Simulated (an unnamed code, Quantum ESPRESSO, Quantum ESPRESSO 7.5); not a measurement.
# Screening and band shifts of 1T-BiTeBr, 1 layer

Wanted: polarisability and gap of 1T-BiTeBr, 1 layer against a perpendicular field.

Program: Quantum ESPRESSO 7.5. Level of theory: plane-wave DFT, PBE, GBRV ultrasoft pseudopotentials (geometry and cross-check by the unnamed code with PAW datasets; geometry under PBE). Results are calculated unless marked as measured.

## 1. Set-up

The cell holds 3 atoms: 1 Br, 1 Bi and 1 Te. Cell: a = 4.296 Å, b = 4.296 Å, c = 20.111 Å, α = 90.0°, β = 90.0°, γ = 120.0°. It derives from BiTeBr. Vacuum lies along c.

This sheet is a model structure: its symmetry is held, and its stability is not tested here.

## 2. Relaxation with the unnamed code

A relaxation in the unnamed code fixes the structure of this slab for the runs on it.

input.yaml

```yaml
crystal:
  lattice:
    - [4.2965, 0.0, 0.0]
    - [-2.14825, 3.7208781474, 0.0]
    - [0.0, 0.0, 20.1108231001]
  atoms:
    - { symbol: Br, position: [0.6666666667, 0.3333333333, 0.4226579866] }
    - { symbol: Bi, position: [0.0, 0.0, 0.4954608617] }
    - { symbol: Te, position: [0.3333333333, 0.6666666667, 0.5773420134] }
kpoints:
  mp_grid: { grid: [6, 6, 1] }
hamiltonian:
  xc: pbe
scf:
  occupations: { method: fermi_dirac, width: 0.05 }
  convergence: { dr2_threshold: 1.0e-08 }
efield:
  axis: 3
  dipole_correction: true
  ramp_position: 0.97
  ramp_width: 0.04
relax:
  f_tol: 0.01
  cell: { fix: [c, alpha, beta] }
output:
  write_potential: true
  write_density: true
  volumetric_format: npy
```

The run is started by

```bash
$ dft run input.yaml --threads 4 --pin off --max-ram 8192MiB --backend cpu --events-out ev --progress --plain --runs-dir out
```

Numbers of over 12 decimals in the logs are rounded to 6 here.

What it wrote:

```text
Warning: relax.cell: scf.convergence.dr2_threshold = 1e-8 eV is looser than the 3e-10 eV advised for a relaxation that steers and ends on the stress (1e-10 eV for each atom of the cell: 3). What an SCF threshold leaves in a stress goes as its square root, and in the free energy as the threshold itself, and one threshold admits the most on a small cell: [figures from the program's tests cut] Set scf.convergence.dr2_threshold to 3e-10 eV or tighter. The threshold is an SCF's pass mark: one that does not reach it within its budget of iterations ends unconverged, or closes short of it on a stop that the run arms, and scf.convergence.dr2_threshold's page says what that costs each kind of run
Engine: dft, aarch64-unknown-linux-gnu
Pseudopotentials: kind: paw
Pseudopotential: Br, paw, valence charge 7, recommended cutoff 420 eV (normal), Br.paw
Pseudopotential: Bi, paw, valence charge 15, recommended cutoff 420 eV (normal), Bi.paw
Pseudopotential: Te, paw, valence charge 16, recommended cutoff 420 eV (normal), Te.paw
Functional definition: PBE
  parameter kappa = 0.804
  parameter beta = 0.066725
  exchange = pbe_x(kappa = kappa, mu = beta*pi^2/3)
  correlation = pbe_c(beta = beta)
Crystal: 3 atoms, lattice volume = 321.507 Å³
Basis set: ecut = 420 eV, 6205 PW (Γ), exchange–correlation on 60×60×270 points (8 copies of the dense FFT grid, shifted against one another)
Bands: 23, of which v1, the nominal top of the filled ones, is band 19 counted from 1 (18 counted from 0)
Symmetry: 6 space group operations
Space group: P3m1 (ITA 156), of the structure as read, at distance tolerance 6.9e-5 Å
k-points: 7 of 36 (time reversal used)
Non-local potential: Br, projectors of the file, l = 0: 2, l = 1: 2, l = 2: 2
Non-local potential: Bi, projectors of the file, l = 0: 2, l = 1: 2, l = 2: 2, l = 3: 2
Non-local potential: Te, projectors of the file, l = 0: 2, l = 1: 2, l = 2: 2, l = 3: 2
PAW form: soft (Blöchl's): semilocal exchange-correlation on the pseudo side does not see the compensation charge
PAW one-centre angular grid: Br, 110 points (default); XC on 64 Gauss nodes
PAW one-centre angular grid: Bi, 590 points (default); XC on 64 Gauss nodes
PAW one-centre angular grid: Te, 590 points (default); XC on 64 Gauss nodes
Initial density: superposition of atomic densities (neutral atoms: chi_scale 0, normalization atom), corrected by the library's trained network
Initial wavefunctions: pseudopotential atomic-orbital guess
Functional: x = pbe(κ = 0.804, μ = 0.219515), c = pbe(β = 0.066725)
SCF iter   1: F=—  HF=-22160.808105 eV  |F-HF|=—  |Δ(HF+E_count)|=         —  Δρ=1.24e-3  dr2=6.66e-2  ethr=1.77e-3  p=0.062 e·Å  D=3.51e-2 V/Å  ΔV_dip=-0.71 eV  dr2_dipole=2.77e-2  V_vac-E_F(+/−)=4.90/5.61 eV  ⟨swp⟩=8.9  Hψ=944  notcnv=0
efield: sawtooth ramp at fractional position 0.9700 (set: `efield.ramp_position`, or a place that a band, a saddle search or an elastic batch's reference lends), width 0.0400; the density the first Hamiltonian is built on has a dipole p = 0.062 e·Å; the dipole correction subtracts the counter field D = 3.51e-2 V/Å, which shifts the + side's vacuum level by -0.71 eV against the − side's; the planar-averaged density in the ramp window peaks in size at 5.7e-6 e/Å³
preconditioner: auto → Resta (q_TF=auto, 1.911 Å⁻¹)  ε∞=1.9  [insulator: Δε(μ)=1.437 eV  Ē_g=9.255 eV  σ=0.050 eV  W_gap=1.00  n_scr=42 (ndim 8)  ℏωp=8.8 eV  f_vac=0.668  D(μ)=0.00/eV (n_scr^D=0)  ε∞_Penn≈1.9  vacuum switching on, ρ_ref=6.2e-3 e/Å³]
SCF iter   2: F=—  HF=-22160.829496 eV  |F-HF|=—  |Δ(HF+E_count)|=   2.14e-2  Δρ=2.83e-3  dr2=2.41e-1  ethr=1.75e-4  p=-0.027 e·Å  D=-1.50e-2 V/Å  ΔV_dip=0.30 eV  dr2_dipole=5.36e-2  V_vac-E_F(+/−)=5.40/5.10 eV  ⟨swp⟩=4.3  Hψ=412  notcnv=0
SCF iter   3: F=—  HF=-22160.801011 eV  |F-HF|=—  |Δ(HF+E_count)|=   2.85e-2  Δρ=3.74e-4  dr2=1.12e-3  ethr=1.75e-4  p=0.016 e·Å  D=8.97e-3 V/Å  ΔV_dip=-0.18 eV  dr2_dipole=5.13e-4  V_vac-E_F(+/−)=5.16/5.34 eV  ⟨swp⟩=3.6  Hψ=242  notcnv=0
SCF iter   4: F=—  HF=-22160.801301 eV  |F-HF|=—  |Δ(HF+E_count)|=   2.90e-4  Δρ=1.51e-4  dr2=1.55e-4  ethr=2.95e-6  p=0.003 e·Å  D=1.92e-3 V/Å  ΔV_dip=-0.04 eV  dr2_dipole=2.03e-5  V_vac-E_F(+/−)=5.22/5.26 eV  ⟨swp⟩=3.0  Hψ=344  notcnv=0
SCF iter   5: F=—  HF=-22160.801320 eV  |F-HF|=—  |Δ(HF+E_count)|=   1.89e-5  Δρ=5.64e-5  dr2=1.10e-5  ethr=4.09e-7  p=0.001 e·Å  D=6.59e-4 V/Å  ΔV_dip=-0.01 eV  dr2_dipole=2.37e-6  V_vac-E_F(+/−)=5.24/5.25 eV  ⟨swp⟩=2.0  Hψ=272  notcnv=0
SCF iter   6: F=—  HF=-22160.801325 eV  |F-HF|=—  |Δ(HF+E_count)|=   4.81e-6  Δρ=1.72e-5  dr2=1.78e-6  ethr=2.90e-8  p=-0.000 e·Å  D=-2.18e-4 V/Å  ΔV_dip=0.00 eV  dr2_dipole=1.71e-7  V_vac-E_F(+/−)=5.25/5.25 eV  ⟨swp⟩=3.0  Hψ=318  notcnv=0
SCF iter   7: F=—  HF=-22160.801208 eV  |F-HF|=—  |Δ(HF+E_count)|=   1.16e-4  Δρ=4.43e-6  dr2=1.03e-7  ethr=4.69e-9  p=-0.000 e·Å  D=-2.57e-4 V/Å  ΔV_dip=0.01 eV  dr2_dipole=3.38e-9  V_vac-E_F(+/−)=5.25/5.25 eV  ⟨swp⟩=2.0  Hψ=202  notcnv=0
SCF iter   8: F=-22160.801208 eV  HF=-22160.801208 eV  |F-HF|=4.02e-9  |Δ(HF+E_count)|=   9.63e-8  Δρ=7.86e-7  dr2=2.71e-9  ethr=2.63e-11  p=-0.000 e·Å  D=-2.50e-4 V/Å  ΔV_dip=0.01 eV  dr2_dipole=9.00e-11  V_vac-E_F(+/−)=5.25/5.25 eV  ⟨swp⟩=8.3  Hψ=1227  notcnv=0
SCF 1 converged in 8 iterations: F = -22160.801208 eV  dr2 = 2.71e-9
  greatest PAW one-centre occupation: 0.998 electrons in one spin orbital (limit 2), on the Te atom at site 2 (counted from 0), in its partial waves of l = 2
relax step   1: F+E_penalty+E_count = -22160.80120843 eV  Δ(F+E_penalty+E_count) = +0.000e0 eV  max|allowed force component| = 1.696e0 eV/Å  Δτ_max = 0.0000 Å  P = +2.085 GPa  Ω = 321.507 Å³  fix = [c, alpha, beta]  reactions: c +2.115 GPa  (8 SCF iters, accepted)
Crystal: 3 atoms, lattice volume = 327.343 Å³
Basis set: ecut = 420 eV, 6445 PW (Γ), exchange–correlation on 60×60×270 points (8 copies of the dense FFT grid, shifted against one another)
Initial density: handed on by an earlier stage of this run
Initial wavefunctions: those handed on with the density
iter 1 solved again at ethr=3.84e-4 eV; its pass at ethr=3.10e-3 eV (dr2=1.46e-1 eV) is discarded
SCF iter   1: F=—  HF=-22161.180226 eV  |F-HF|=—  |Δ(HF+E_count)|=         —  Δρ=2.82e-3  dr2=1.47e-1  ethr=3.84e-4  p=-0.000 e·Å  D=-2.51e-4 V/Å  ΔV_dip=0.01 eV  dr2_dipole=4.00e-2  V_vac-E_F(+/−)=5.17/5.16 eV  ⟨swp⟩=1.1  Hψ=1019  notcnv=0
[...]
SCF iter   7: F=—  HF=-22161.179792 eV  |F-HF|=—  |Δ(HF+E_count)|=   5.25e-7  Δρ=2.38e-6  dr2=1.89e-8  ethr=1.26e-9  p=0.067 e·Å  D=3.69e-2 V/Å  ΔV_dip=-0.74 eV  dr2_dipole=9.20e-10  V_vac-E_F(+/−)=4.97/5.71 eV  ⟨swp⟩=2.0  Hψ=220  notcnv=0
SCF iter   8: F=-22161.179792 eV  HF=-22161.179792 eV  |F-HF|=2.61e-9  |Δ(HF+E_count)|=   2.77e-8  Δρ=6.54e-7  dr2=1.34e-9  ethr=2.63e-11  p=0.067 e·Å  D=3.69e-2 V/Å  ΔV_dip=-0.74 eV  dr2_dipole=1.93e-11  V_vac-E_F(+/−)=4.97/5.71 eV  ⟨swp⟩=9.7  Hψ=1107  notcnv=0
SCF 3 converged in 8 iterations: F = -22161.179792 eV  dr2 = 1.34e-9
relax step   3: F+E_penalty+E_count = -22161.17979196 eV  Δ(F+E_penalty+E_count) = -2.471e-2 eV  max|allowed force component| = 6.594e-2 eV/Å  Δτ_max = 0.0637 Å  P = +0.074 GPa  Ω = 328.454 Å³  energy of the carried Pulay correction = -3.275e-4 eV  fix = [c, alpha, beta]  reactions: c +0.072 GPa  (8 SCF iters, accepted)
[...]
relax step   4: F+E_penalty+E_count = -22161.18043747 eV  Δ(F+E_penalty+E_count) = -6.455e-4 eV  max|allowed force component| = 4.173e-3 eV/Å  Δτ_max = 0.0095 Å  P = +0.012 GPa  Ω = 329.102 Å³  energy of the carried Pulay correction = -3.577e-4 eV  fix = [c, alpha, beta]  reactions: c +0.007 GPa  (7 SCF iters, accepted)
Initial wavefunctions: pseudopotential atomic-orbital guess (no wavefunctions were taken with the density)
iter 1 solved again at ethr=2.28e-6 eV; its pass at ethr=3.10e-3 eV (dr2=8.65e-4 eV) is discarded
SCF iter   1: F=—  HF=-22161.178585 eV  |F-HF|=—  |Δ(HF+E_count)|=         —  Δρ=8.67e-5  dr2=6.39e-7  ethr=2.28e-6  p=0.071 e·Å  D=3.88e-2 V/Å  ΔV_dip=-0.78 eV  dr2_dipole=3.21e-9  V_vac-E_F(+/−)=4.96/5.74 eV  ⟨swp⟩=3.0  Hψ=1352  notcnv=0
efield: sawtooth ramp at fractional position 0.9700 (set: `efield.ramp_position`, or a place that a band, a saddle search or an elastic batch's reference lends), width 0.0400; the density the first Hamiltonian is built on has a dipole p = 0.071 e·Å; the dipole correction subtracts the counter field D = 3.88e-2 V/Å, which shifts the + side's vacuum level by -0.78 eV against the − side's; the planar-averaged density in the ramp window peaks in size at 1.7e-6 e/Å³
eigensolver tolerance schedule: the retry pair's looser diagonalisation over-reported the residual by 1351.96 of it (diagonalisation noise at 155.79 of the residual, at the tolerance the schedule requests for it); recorded, not acted on — ethr = c·dr2/N_el stays at c = 1.0e-1
preconditioner: auto → Resta (q_TF=auto, 1.904 Å⁻¹)  ε∞=2.0  [insulator: Δε(μ)=1.642 eV  Ē_g=8.625 eV  σ=0.050 eV  W_gap=1.00  n_scr=42 (ndim 8)  ℏωp=8.7 eV  f_vac=0.650  D(μ)=0.00/eV (n_scr^D=0)  ε∞_Penn≈2.0  vacuum switching on, ρ_ref=5.4e-3 e/Å³]
SCF iter   2: F=—  HF=-22161.180047 eV  |F-HF|=—  |Δ(HF+E_count)|=   1.46e-3  Δρ=4.35e-5  dr2=1.60e-7  ethr=1.68e-9  p=0.071 e·Å  D=3.88e-2 V/Å  ΔV_dip=-0.78 eV  dr2_dipole=6.76e-10  V_vac-E_F(+/−)=4.96/5.74 eV  ⟨swp⟩=3.6  Hψ=388  notcnv=0
SCF iter   3: F=—  HF=-22161.180730 eV  |F-HF|=—  |Δ(HF+E_count)|=   6.83e-4  Δρ=6.29e-6  dr2=3.65e-8  ethr=4.21e-10  p=0.071 e·Å  D=3.88e-2 V/Å  ΔV_dip=-0.78 eV  dr2_dipole=4.13e-9  V_vac-E_F(+/−)=4.96/5.74 eV  ⟨swp⟩=3.0  Hψ=255  notcnv=0
SCF iter   4: F=—  HF=-22161.180761 eV  |F-HF|=—  |Δ(HF+E_count)|=   3.09e-5  Δρ=1.88e-6  dr2=5.23e-8  ethr=2.63e-11  p=0.071 e·Å  D=3.88e-2 V/Å  ΔV_dip=-0.78 eV  dr2_dipole=1.58e-8  V_vac-E_F(+/−)=4.96/5.74 eV  ⟨swp⟩=15.3  Hψ=1353  notcnv=0
SCF iter   5: F=-22161.180765 eV  HF=-22161.180764 eV  |F-HF|=1.24e-6  |Δ(HF+E_count)|=   2.61e-6  Δρ=7.14e-7  dr2=1.42e-9  ethr=2.63e-11  p=0.071 e·Å  D=3.88e-2 V/Å  ΔV_dip=-0.78 eV  dr2_dipole=9.19e-11  V_vac-E_F(+/−)=4.96/5.74 eV  ⟨swp⟩=8.6  Hψ=1080  notcnv=0
SCF 5 converged in 5 iterations: F = -22161.180765 eV  dr2 = 1.42e-9
relax step   5: F+E_penalty+E_count = -22161.18076490 eV  Δ(F+E_penalty+E_count) = -3.274e-4 eV  max|allowed force component| = 4.120e-3 eV/Å  Δτ_max = 0.0000 Å  P = +0.011 GPa  Ω = 329.102 Å³  fix = [c, alpha, beta]  reactions: c +0.006 GPa  stress off target by 1.40e-2 GPa on what of the cell is left free  SCF on the basis re-selected at this cell (its energy is not comparable with the rows above)  (5 SCF iters)
basis re-selected at this cell: Δ(F+E_penalty+E_count) = -3.274e-4 eV, ΔP = -0.001 GPa vs the last step (what re-selecting the basis moved, of the pressure what is left beyond the Pulay correction that the steps carried, after the strain that the cell walked since its last selection, with what the two solves' SCF thresholds leave and, on support functions, any second-order correction that the steps lacked; it is no m [...]
WARN: The output density's exchange-correlation potential varies sharply where the density is thin. Do not read a vacuum level from v_tot or v_xc, or from such a field of the output density. On a cell that repeats whose density bears no net charge and no dipole along the vacuum's axis use v_es (v_loc + v_h of the components); under efield.dipole_correction with no amplitude use v_es + v_field, which holds any externa [...]
SCF converged after 5 iterations
Free energy (F): -22161.180765 eV
Harris-Foulkes:  -22161.180764 eV  (|F-HF|=1.24e-6)
Internal energy: -22161.180765 eV  (E = F + TS)
E sigma→0 (E₀):  -22161.180765 eV
Entropy (-TS):   -0.000000 eV (-0.000 meV/atom)
Fermi energy:    -1.527384 eV
Dipole field:    D = 0.038805 V/Å  (p = 0.070575 e·Å, saw-weighted, corrected)
Work function:   Φ+ = 4.9594 eV   Φ− = 5.7398 eV
Levels:          The Fermi level and band energies are counted from a zero that moves with the ramp; work functions are not
--- Per-component energies (eV) ---
  E_band       = -754.381182
  E_kinetic    = 612.956879
  E_local      = -18560.409997  (includes V_loc(G=0)·N_el)
  E_nonlocal   = 321.660682
  E_hartree    = 8950.214128
  E_xc         = -539.379286
  E_vxc        = -350.697136  (∫ρ·V_xc dr)
  E_paw        = -17571.699132  (= ΣΔE_a)
  E_vpaw       = -677.449944  (= ΣTr[D̂ρ^β])
  E_aug_tail   = -0.000617  (compensation charges beyond the density's cutoff)
  E_efield     = 0.001369  (sawtooth field / dipole correction)
  E_vefield    = -0.874288  (∫n·V_field dr)
  E_ewald      = 4625.475208
  E_smearing   = -0.000000  (= −TS)
  E_closure    = -0.000000  (closes the sum)
  Σ components = -22161.180765   (vs F -22161.180765, Δ=0.00e0)
--- Forces (eV/Å), atoms counted from 1 ---
  atom   1  Br     0.00000000    -0.00000000    -0.00259867
  atom   2  Bi     0.00000000     0.00000000    -0.00152512
  atom   3  Te    -0.00000000     0.00000000     0.00411760
  max |Σ_I F_I| component: 6.19e-6 eV/Å
--- Stress (GPa, compression-positive) ---
        0.013992       0.000000      -0.000000
        0.000000       0.013992       0.000000
       -0.000000       0.000000       0.005774
  P = ⅓ Tr σ = 0.0113 GPa (0.113 kbar)
--- Band table (eV; the first three rows and the last of 7) ---
  k-point 0: bands = [... 15 lower, -3.8466, -2.7216, -2.5819, -2.5819, -0.7581, 0.2305, 0.2305, 2.9470]
  k-point 1: bands = [... 15 lower, -4.0895, -3.3512, -2.7486, -2.3997, -0.1982, 0.5944, 0.6443, 3.2438]
  k-point 2: bands = [... 15 lower, -4.5084, -3.4002, -2.9898, -2.8735, 0.0796, 1.0476, 1.3484, 3.3740]
  k-point 6: bands = [... 15 lower, -5.2560, -3.5699, -3.2409, -2.7733, 0.6820, 1.4488, 1.6229, 4.7562]
--- Relaxed structure (4 steps of the walk, 4 accepted, 1 SCFs on fresh bases) ---
  F+E_penalty+E_count = -22161.18076490 eV   max|allowed force component| = 4.120e-3 eV/Å   (the final SCF, on the basis selected at the relaxed cell)
  cell:  # Å, volume = 329.1016 Å³
    - [4.346951, 3.734126987521482e-18, 0]
    - [-2.173476, 3.764570, 0]
    - [0, 0, 20.1108231001]
  atoms:
    - { symbol: Br, position: [0.666667, 0.333333, 0.409325] }
    - { symbol: Bi, position: [0, 0, 0.499624] }
    - { symbol: Te, position: [0.333333, 0.666667, 0.586512] }
```

Run time: 6.6 s. Hardware: 4 threads of Arm Neoverse V2, shared host; peak memory 0.52 GiB.

Relaxation path:

```
step  energy less that of the first step (eV)  largest force component (eV/Å)  pressure (GPa)  volume (Å³)
   1                                   0.0000                          1.6958            2.09       321.51
   2                                  -0.3539                          0.4334            0.43       327.34
   3                                  -0.3786                          0.0659            0.07       328.45
   4                                  -0.3792                          0.0042            0.01       329.10
  5*                                  -0.3796                          0.0041            0.01       329.10
```

Relaxation steps marked * repeat the geometry before them on a plane-wave basis chosen anew for their cell, so energy and pressure can jump there.

```
cell as run  before  after  change
      a (Å)   4.296  4.347  +1.2 %
      b (Å)   4.296  4.347  +1.2 %
```

The atoms that moved most (Å, along periodic axes as changes of fractional coordinates times the final cell, across vacuum about the mean position):

```
atom     dx     dy      dz  length
 Br1  0.000  0.000  -0.268   0.268
 Te3  0.000  0.000   0.184   0.184
 Bi2  0.000  0.000   0.084   0.084
```

The relaxed structure:

```xyz
3
Lattice="4.3470 0.0000 0.0000 -2.1735 3.7646 0.0000 0.0000 0.0000 20.1108" Properties=species:S:1:pos:R:3
Br    2.1735    1.2549    8.2319
Bi    0.0000    0.0000   10.0479
Te    0.0000    2.5097   11.7952
```

Numbers from this step:

```
free energy                                                      : -22161.1808 eV
Fermi energy                                                     : -1.527 eV
gap by band count                                                : 1.642 eV
symmetry operations                                              : 6
dipole along the normal                                          : 0.07058 e·Å
vacuum level at the upper face over a Fermi level inside the gap : 4.959 eV
vacuum level at the lower face over a Fermi level inside the gap : 5.740 eV
```

(Continued in part 2 of 6.)

[Logs are printed without paths, hosts, clocks, repeated set-up lines and the standing remarks that a program may print on its own settings, such as how far it seeks lower states.]

[Hosts, paths, dates, database ids (printed as entryN), source tags and the programs' standing remarks are cut or masked in the printed files.]

[Maps of the electrostatic potential energy from the unnamed code leave out the sawtooth potential of an applied field or a dipole correction, so their vacuum need not be flat; planar profiles and work functions include it.]
